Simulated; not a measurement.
# Ti2CCl2 MXene monolayer in a perpendicular field, part 2 of 2

What dipole does a perpendicular field induce in the Ti2CCl2 MXene monolayer? A positive field points along +c.

Plane-wave DFT, PBE-D3(BJ), built-in PAW (set soft_1); PAW set soft_1.

So far. Step 2 (Relaxing the slab): The lattice constant a goes from 3.100 to 3.200 Å.

## (3) Atoms held, field 0

A sawtooth potential applies the field, turning back in the middle of the vacuum. With the dipole correction the typed value is the field outside the slab. The induced dipole is small, so the SCF threshold is tight.

The cell differs from the one that the last finished run ended in (c 42.622 → 23.526 Å).

Input file input.yaml:

```yaml
crystal:
  lattice:
    - [3.1997208214, 0.0, 0.0]
    - [-1.5998604107, 2.7710395163, 0.0]
    - [0.0, 0.0, 23.5264491536]
  atoms:
    - { symbol: Cl, position: [0.3333333333, 0.6666666667, 0.382548167] }
    - { symbol: Ti, position: [0.6666666667, 0.3333333333, 0.45382471] }
    - { symbol: C, position: [0.0, 0.0, 0.5] }
    - { symbol: Ti, position: [0.3333333333, 0.6666666667, 0.54617529] }
    - { symbol: Cl, position: [0.6666666667, 0.3333333333, 0.617451833] }
kpoints:
  mp_grid: { grid: [18, 18, 1] }
  band_path:
    path: [[0, 0, 0], [0.5, 0, 0], [0.33333333, 0.33333333, 0], [0, 0, 0]]
    npoints: 16
hamiltonian:
  xc: pbe
  dispersion: d3bj
  pseudopotentials: { kind: paw, paw: { folder: soft_1 } }
scf:
  occupations: { method: fermi_dirac, width: 0.02585 }
  convergence: { dr2_threshold: 1.0e-10 }
efield:
  axis: 3
  dipole_correction: true
  ramp_position: 0.97
  ramp_width: 0.06
  amplitude: 0
output:
  dos: { projected: true, e_range: [-6, 5] }
  write_potential: true
  write_density: true
  volumetric_format: npy
  elf: true
```

Launch:

```
$ dft run input.yaml --threads 2 --pin off --max-ram 3072MiB --backend cpu --events-out ev --progress --plain --runs-dir out
```

Numbers of over 12 decimals in the logs are rounded to 6 here.

Output:

```text
[...]
Crystal: 5 atoms, lattice volume = 208.599 Å³
Basis set: ecut = 420 eV, 4135 PW (Γ)
Bands: 26, of which v1, the nominal top of the filled ones, is band 21 counted from 1 (20 counted from 0)
Symmetry: 6 space group operations
k-points: 37 of 324 (time reversal used)
[...]
SCF iter   1: F=—  HF=-7422.662206 eV  |F-HF|=—  |Δ(HF+E_count)|=         —  Δρ=6.79e-2  dr2=2.29e1  ethr=3.10e-3  p=0.000 e·Å  D=2.65e-14 V/Å  ΔV_dip=-0.00 eV  dr2_dipole=2.43e-9  V_vac-E_F(+/−)=7.63/7.63 eV  ⟨swp⟩=9.0  Hψ=5710  notcnv=0
efield: sawtooth ramp at fractional position 0.9700 (set: `efield.ramp_position`, or a place that a band, a saddle search or an elastic batch's reference lends), width 0.0600; the density the first Hamiltonian is built on has a dipole p = 0.000 e·Å; the dipole correction subtracts the counter field D = 2.65e-14 V/Å, which shifts the + side's vacuum level by -0.00 eV against the − side's; the planar-averaged density in the ramp window peaks in size at 1.3e-6 e/Å³
[...]
SCF iter   2: F=—  HF=-7434.467317 eV  |F-HF|=—  |Δ(HF+E_count)|=    1.18e1  Δρ=1.28e-1  dr2=1.17e2  ethr=3.10e-3  p=-0.000 e·Å  D=-5.60e-5 V/Å  ΔV_dip=0.00 eV  dr2_dipole=7.16e-6  V_vac-E_F(+/−)=-0.23/-0.23 eV  ⟨swp⟩=7.7  Hψ=3550  notcnv=1  defer=22  recentre
[...]
SCF iter  15: F=-7417.762816 eV  HF=-7417.762816 eV  |F-HF|=6.64e-11  |Δ(HF+E_count)|=  1.12e-10  Δρ=4.21e-8  dr2=3.29e-12  ethr=1.00e-12  p=-0.000 e·Å  D=-1.08e-7 V/Å  ΔV_dip=0.00 eV  dr2_dipole=2.89e-13  V_vac-E_F(+/−)=4.53/4.53 eV  ⟨swp⟩=9.4  Hψ=3713  notcnv=0
SCF 1 converged in 15 iterations: F = -7417.762816 eV  dr2 = 3.29e-12
[...]
NSCF: frozen V_eff on 49 k-points
efield: sawtooth ramp at fractional position 0.9700 (kept from the solve that this one continues, or follows in the run), width 0.0600; the density the first Hamiltonian is built on has a dipole p = -0.000 e·Å; the dipole correction subtracts the counter field D = -1.08e-7 V/Å, which shifts the + side's vacuum level by +0.00 eV against the − side's; the planar-averaged density in the ramp window peaks in size at 1.3e-6 e/Å³
WARN: The output density's exchange-correlation potential varies sharply where the density is thin. Do not read a vacuum level from v_tot or v_xc, or from such a field of the output density. On a cell that repeats whose density bears no net charge and no dipole along the vacuum's axis use v_es (v_loc + v_h of the components); under efield.dipole_correction with no amplitude use v_es + v_field, which holds any externa [...]
SCF converged after 15 iterations
Free energy (F): -7417.762816 eV
[...]
Internal energy: -7417.759841 eV  (E = F + TS)
E sigma→0 (E₀):  -7417.761329 eV
Entropy (-TS):   -0.002975 eV (-0.595 meV/atom)
Fermi energy:    1.018794 eV
Dipole field:    D = 0.000001 V/Å  (p = 0.000001 e·Å, saw-weighted, corrected)
Work function:   Φ+ = 4.5260 eV   Φ− = 4.5260 eV
Levels:          The Fermi level and band energies are counted from a zero that moves with the ramp; work functions are not
[...]
--- Band table (eV; the first three rows and the last of 37) ---
  k-point 0: bands = [... 17 lower, -2.2034, -1.0316, -1.0316, 0.8421, 0.8421, 1.4305, 2.5563, 2.5563, ... 1 higher]
  k-point 1: bands = [... 17 lower, -2.1109, -1.2284, -1.1013, 0.8206, 0.9098, 1.4554, 2.5057, 2.5672, ... 1 higher]
  k-point 2: bands = [... 17 lower, -2.0786, -1.6871, -1.2694, 0.6956, 1.0840, 1.5378, 2.4135, 2.5970, ... 1 higher]
  k-point 36: bands = [... 17 lower, -2.9379, -2.9379, -1.8292, 1.4711, 1.8112, 1.8112, 3.0280, 3.0657, ... 1 higher]
```

The job ended after 19 s (2 threads of Arm Neoverse V2, shared host; peak memory 0.53 GiB; 37 s of CPU time).

The column dr2 measures how far the density is from self-consistency, as an energy; F and HF (Harris–Foulkes) agree once it is small.

Numbers from this step:

- energy at zero smearing: -7417.7613 eV
- work function, upper face: 4.526 eV
- dipole along the normal: 6.92e-7 e·Å

Running mean over a fixed 2.8 Å (it still follows the layers) of the planar mean; the ramp of the sawtooth is left out. Table of electron's electrostatic potential energy less the Fermi level by z:

| z (Å) | electron's electrostatic potential energy less the Fermi level (eV) |
| --- | --- |
| 3.0 | 4.53 |
| 3.5 | 4.53 |
| 4.0 | 4.53 |
| 4.5 | 4.53 |
| 5.0 | 4.53 |
| 5.5 | 4.52 |
| 6.0 | 4.50 |
| 6.5 | 4.40 |
| 7.0 | 3.82 |
| 7.5 | 1.97 |
| 8.0 | -0.318 |
| 8.5 | -2.10 |
| 9.0 | -4.34 |
| 9.5 | -7.06 |
| 10.0 | -8.62 |
| 10.5 | -8.87 |
| 11.0 | -9.25 |
| 11.5 | -10.3 |
| 12.0 | -10.3 |
| 12.5 | -9.28 |
| 13.0 | -8.88 |
| 13.5 | -8.65 |
| 14.0 | -7.19 |
| 14.5 | -4.49 |
| 15.0 | -2.19 |
| 15.5 | -0.429 |
| 16.0 | 1.85 |
| 16.5 | 3.76 |
| 17.0 | 4.39 |
| 17.5 | 4.50 |
| 18.0 | 4.52 |
| 18.5 | 4.53 |
| 19.0 | 4.53 |
| 19.5 | 4.53 |
| 20.0 | 4.53 |
| 20.5 | 4.53 |

The density of states has structure finer than the step of the table below, so its rows give means over 0.2 eV, whole bins alone (the curve runs from -6 to 1.39 eV). Peaks (eV: height): -5.72: 8.27, -5.37: 8.11, -5.12: 12.8, -5.04: 4.74, -3.99: 13.9, -3.11: 17.0, -0.51: 2.64.

Density of states against energy, zero at the Fermi level; means over each step:

| energy (eV) | density of states (states/eV a cell) |
| --- | --- |
| -5.8 | 3.54 |
| -5.6 | 5.38 |
| -5.4 | 5.89 |
| -5.2 | 6.05 |
| -5.0 | 2.93 |
| -4.8 | 2.00 |
| -4.6 | 2.18 |
| -4.4 | 2.94 |
| -4.2 | 4.04 |
| -4.0 | 8.29 |
| -3.8 | 4.53 |
| -3.6 | 4.04 |
| -3.4 | 3.14 |
| -3.2 | 4.55 |
| -3.0 | 7.82 |
| -2.8 | 3.58 |
| -2.6 | 1.11 |
| -2.4 | 0.633 |
| -2.2 | 0.490 |
| -2.0 | 0.0591 |
| -1.8 | 0.0720 |
| -1.6 | 0.712 |
| -1.4 | 0.843 |
| -1.2 | 0.980 |
| -1.0 | 1.11 |
| -0.8 | 1.30 |
| -0.6 | 1.82 |
| -0.4 | 1.41 |
| -0.2 | 1.07 |
| 0.0 | 1.49 |
| 0.2 | 2.09 |
| 0.4 | 1.70 |
| 0.6 | 2.02 |
| 0.8 | 1.98 |
| 1.0 | 1.83 |
| 1.2 | 1.94 |

Projected DOS per atom over height of the atomic layer and energy from the Fermi level. Layers: Cl Ti C Ti Cl from below.

Ten even steps from '0' (0.00 states/eV) to '9' (2.73 states/eV), each cell a mean:
```
03030
03030
03030
03030
01010
02020
02020
01010
01010
00000
00000
00000
12621
24942
21412
52625
61116
30003
30003
71017
71217
51115
```
Columns: height of the atomic layer (Å) from 9 to 14.5 (not evenly spaced); rows upwards: energy from the Fermi level (eV) from -5.96 to 1.33.

Electronic bands along the path, in eV, zero at the Fermi level:

| point | band 18 | band 19 | band 20 | band 21 | band 22 | band 23 | band 24 | band 25 |
| --- | --- | --- | --- | --- | --- | --- | --- | --- |
| Γ | -3.22 | -2.05 | -2.05 | -0.18 | -0.18 | 0.41 | 1.54 | 1.54 |
| halfway | -3.50 | -3.08 | -2.67 | -1.02 | 0.71 | 0.86 | 1.47 | 1.72 |
| M | -4.03 | -3.04 | -2.67 | -1.76 | 1.66 | 1.71 | 2.02 | 2.17 |
| halfway | -4.01 | -3.47 | -2.93 | -0.75 | 1.21 | 1.55 | 1.83 | 2.22 |
| K | -3.96 | -3.96 | -2.85 | 0.45 | 0.79 | 0.79 | 2.01 | 2.05 |
| halfway | -3.55 | -3.19 | -3.04 | -0.49 | 0.02 | 1.35 | 1.61 | 1.77 |
| Γ | -3.22 | -2.05 | -2.05 | -0.18 | -0.18 | 0.41 | 1.54 | 1.54 |

Electrostatic potential energy in the ca plane at fractional y = 0.333, with atoms of Ti and Cl within 0.2 Å of it. With pseudopotentials it is smooth inside the atoms' cores, unlike the true potential.

Ten even steps from '0' (-40 eV) to '9' (6 eV), each cell a mean:
```
99999999999999999999987433688888875468999999
99999999999999999999984000278998840005999999
99999999999999999999983000168999820004999999
99999999999999999999985100278998840016999999
99999999999999999999887544688888886568999999
99999999999999999998788888888766789999999999
99999999999999999987788999887656789999999999
99999999999999999998888888888777888899999999
```
Columns run along c (16.0 Å, from fractional 0.08 to 0.76 of the cell; values clipped at the 3rd and 97th percentile), rows up along a (3.2 Å). Atoms in or near the plane, at fractional coordinates: Ti at (0.45, 0.67), Cl at (0.62, 0.67).

Valence density in the ca plane at fractional y = 0.333, with atoms of Ti and Cl within 0.2 Å of it. It is the smooth field of the valence electrons, not physical close to the nuclei.

Ten steps, logarithmic in the rise over the least value, from '0' (0 e/Å³) to '9' (10 e/Å³), each cell a mean:
```
00000000000000122224554322222355431000000000
00000000000000011237996322123565653100000000
00000000000000001148997421123554553100000000
00000000000000011236886322123566642100000000
00000000000000122223443322222345431000000000
00000000000001234322223333332222210000000000
00000000000001244322223343432111100000000000
00000000000001233322223333322223210000000000
```
Columns run along c (16.0 Å, from fractional 0.14 to 0.82 of the cell), rows up along a (3.2 Å). Atoms in or near the plane, at fractional coordinates: Ti at (0.45, 0.67), Cl at (0.62, 0.67).

ELF in the ca plane at fractional y = 0.333, with atoms of Ti and Cl within 0.2 Å of it. It is the smooth field of the valence electrons, not physical close to the nuclei.

Ten even steps from '0' (0.00) to '9' (0.89), each cell a mean:
```
00000000000000000235531244234311389999741000
00000000000000000001102787512312697799963100
00000000000000000000004767712223785379963100
00000000000000000011212787412212698799863100
00000000000000001245641233234311379998631000
00000000000000013678874113575211124543100000
00000000000000014789985225775221001100000000
00000000000000013578873112565211136654200000
```
Columns run along c (16.0 Å, from fractional 0.08 to 0.76 of the cell), rows up along a (3.2 Å). Atoms in or near the plane, at fractional coordinates: Ti at (0.45, 0.67), Cl at (0.62, 0.67).

The work function of the upper face is 4.53 eV.

## (4) Single point, field 0.1 V/Å

Changes to input.yaml since step 3:

```diff
@@ -26,7 +26,6 @@
   dipole_correction: true
-  ramp_position: 0.97
-  ramp_width: 0.06
-  amplitude: 0
+  ramp_position: 0.9456
+  ramp_width: 0.1088
+  amplitude: 0.1
 output:
-  dos: { projected: true, e_range: [-6, 5] }
   write_potential: true
@@ -34,2 +33 @@
   volumetric_format: npy
-  elf: true
```

Output:

```text
[...]
Crystal: 5 atoms, lattice volume = 208.599 Å³
Basis set: ecut = 420 eV, 4135 PW (Γ)
Bands: 26, of which v1, the nominal top of the filled ones, is band 21 counted from 1 (20 counted from 0)
Symmetry: 6 space group operations
k-points: 37 of 324 (time reversal used)
[...]
k-point 0: bands = [... 17 lower, -2.2036, -1.0317, -1.0317, 0.8418, 0.8418, 1.4302, 2.5561, 2.5561, ... 1 higher]
  k-point 1: bands = [... 17 lower, -2.1110, -1.2285, -1.1014, 0.8203, 0.9095, 1.4551, 2.5054, 2.5670, ... 1 higher]
  k-point 2: bands = [... 17 lower, -2.0786, -1.6872, -1.2695, 0.6954, 1.0837, 1.5375, 2.4132, 2.5967, ... 1 higher]
  k-point 36: bands = [... 17 lower, -2.9386, -2.9376, -1.8295, 1.4708, 1.8095, 1.8124, 3.0278, 3.0653, ... 1 higher]
[key lines of the parts left out:]
SCF converged after 15 iterations
Free energy (F): -7417.764510 eV
Fermi energy:    1.018538 eV
Dipole field:    D = 0.029380 V/Å  (p = 0.033869 e·Å, saw-weighted, corrected)
```

The job ended after 19 s (2 threads; peak memory 0.51 GiB).

The dipole is 0.0339 e·Å.

## (5) Single point, field -0.1 V/Å

Changes to input.yaml since step 4:

```diff
@@ -28,3 +28,3 @@
   ramp_width: 0.1088
-  amplitude: 0.1
+  amplitude: -0.1
 output:
```

Output:

```text
[...]
Crystal: 5 atoms, lattice volume = 208.599 Å³
Basis set: ecut = 420 eV, 4135 PW (Γ)
Bands: 26, of which v1, the nominal top of the filled ones, is band 21 counted from 1 (20 counted from 0)
Symmetry: 6 space group operations
k-points: 37 of 324 (time reversal used)
[...]
k-point 0: bands = [... 17 lower, -2.2036, -1.0317, -1.0317, 0.8418, 0.8418, 1.4302, 2.5561, 2.5561, ... 1 higher]
  k-point 1: bands = [... 17 lower, -2.1110, -1.2285, -1.1014, 0.8203, 0.9095, 1.4551, 2.5054, 2.5670, ... 1 higher]
  k-point 2: bands = [... 17 lower, -2.0786, -1.6872, -1.2695, 0.6954, 1.0837, 1.5375, 2.4132, 2.5967, ... 1 higher]
  k-point 36: bands = [... 17 lower, -2.9386, -2.9376, -1.8295, 1.4708, 1.8095, 1.8124, 3.0278, 3.0653, ... 1 higher]
[key lines of the parts left out:]
SCF converged after 15 iterations
Free energy (F): -7417.764510 eV
Fermi energy:    1.018539 eV
Dipole field:    D = -0.029380 V/Å  (p = -0.033869 e·Å, saw-weighted, corrected)
```

The job ended after 19 s (2 threads; peak memory 0.51 GiB; 37 s of CPU time).

The dipole is -0.0339 e·Å.

## (6) Response, atoms held

This step: plane-wave DFT, PBE-D3(BJ), built-in PAW (set soft_1); response to a field along the normal, atoms held; PAW set soft_1.

The dipoles give the slope, and the difference of two potentials shows where the field is screened.

Numbers from this step:

* equivalent conductor thickness p/(ε₀AE): 6.912 Å
* distance between the outer atoms: 5.526 Å

Table of dipole of the cell by applied field:

| applied field (V/Å) | dipole of the cell (e·Å) |
| --- | --- |
| -0.1000 | -0.0339 |
| 0.0000 | 6.9e-7 |
| 0.1000 | 0.0339 |

Local field over the applied field, running mean. From the potentials at -0.1 and 0.1 V/Å; running mean over 2.5 Å. The local field over applied field by z:

| z (Å) | local field over applied field |
| --- | --- |
| 4.5 | 1.000 |
| 5.0 | 0.999 |
| 5.5 | 0.995 |
| 6.0 | 0.983 |
| 6.5 | 0.949 |
| 7.0 | 0.864 |
| 7.5 | 0.720 |
| 8.0 | 0.544 |
| 8.5 | 0.370 |
| 9.0 | 0.236 |
| 9.5 | 0.150 |
| 10.0 | 0.103 |
| 10.5 | 0.0837 |
| 11.0 | 0.0716 |
| 11.5 | 0.0472 |
| 12.0 | 0.0461 |
| 12.5 | 0.0707 |
| 13.0 | 0.0831 |
| 13.5 | 0.101 |
| 14.0 | 0.146 |
| 14.5 | 0.230 |
| 15.0 | 0.361 |
| 15.5 | 0.535 |
| 16.0 | 0.711 |
| 16.5 | 0.858 |
| 17.0 | 0.945 |
| 17.5 | 0.982 |
| 18.0 | 0.994 |
| 18.5 | 0.998 |
| 19.0 | 1.000 |

Electrons, planar mean, per unit field. Induced electron density against z:

| z (Å) | induced electron density (e/Å³ per V/Å) |
| --- | --- |
| 4.5 | 1.6e-6 |
| 5.0 | 5.5e-6 |
| 5.5 | 2.0e-5 |
| 6.0 | 6.9e-5 |
| 6.5 | 2.3e-4 |
| 7.0 | 7.0e-4 |
| 7.5 | 0.00188 |
| 8.0 | 0.00362 |
| 8.5 | 0.00278 |
| 9.0 | 0.00116 |
| 9.5 | -5.2e-4 |
| 10.0 | -0.00118 |
| 10.5 | 0.00144 |
| 11.0 | 5.7e-4 |
| 11.5 | 1.3e-4 |
| 12.0 | -1.1e-4 |
| 12.5 | -4.6e-4 |
| 13.0 | -0.00156 |
| 13.5 | 0.00107 |
| 14.0 | 6.4e-4 |
| 14.5 | -0.00110 |
| 15.0 | -0.00265 |
| 15.5 | -0.00368 |
| 16.0 | -0.00197 |
| 16.5 | -7.3e-4 |
| 17.0 | -2.4e-4 |
| 17.5 | -7.3e-5 |
| 18.0 | -2.1e-5 |
| 18.5 | -6.0e-6 |
| 19.0 | -1.7e-6 |

By hand: between -0.1 and 0.1 V/Å the dipole changes by 0.06774 e·Å, a slope of 0.3387 e·Å²/V. A perfect conductor of thickness t has p = ε₀AEt, so t = 180.95 × 0.3387 / 8.867 = 6.91 Å (e/ε₀ = 180.95 V·Å, A in Å²).

The induced dipole is that of a conductor 6.91 Å thick.

## (7) Results

| Property | Result |
| --- | --- |
| gap without field | none |
| work function, upper face | 4.53 eV |
| equivalent conductor thickness, atoms held | 6.91 Å |

In words: The induced dipole equals that of a perfect conductor 6.91 Å thick, while the outer atoms lie 5.53 Å apart. There is no gap over 0.03 eV, with or without the field. The first relaxation ran with spin and lost its moment, and the later runs have none; other magnetic states were not tried. The MXene's terminations sit over the metal atoms of its far layer; the site over carbon or nitrogen, which some compounds prefer, was not run.

[Logs are printed without paths, hosts, clocks, repeated set-up lines and the standing remarks that a program may print on its own settings, such as how far it seeks lower states.]

[Hosts, paths, dates, database ids (printed as entryN), source tags and the programs' standing remarks are cut or masked in the printed files.]

[Maps of the electrostatic potential energy from the program leave out the sawtooth potential of an applied field or a dipole correction, so their vacuum need not be flat; planar profiles and work functions include it.]

[The density of states shown here was stored with 400 of the rows of the run's finer table, so its peaks can read low, often by over a quarter, or be missed, and its means over a window can be off by a tenth or more.]
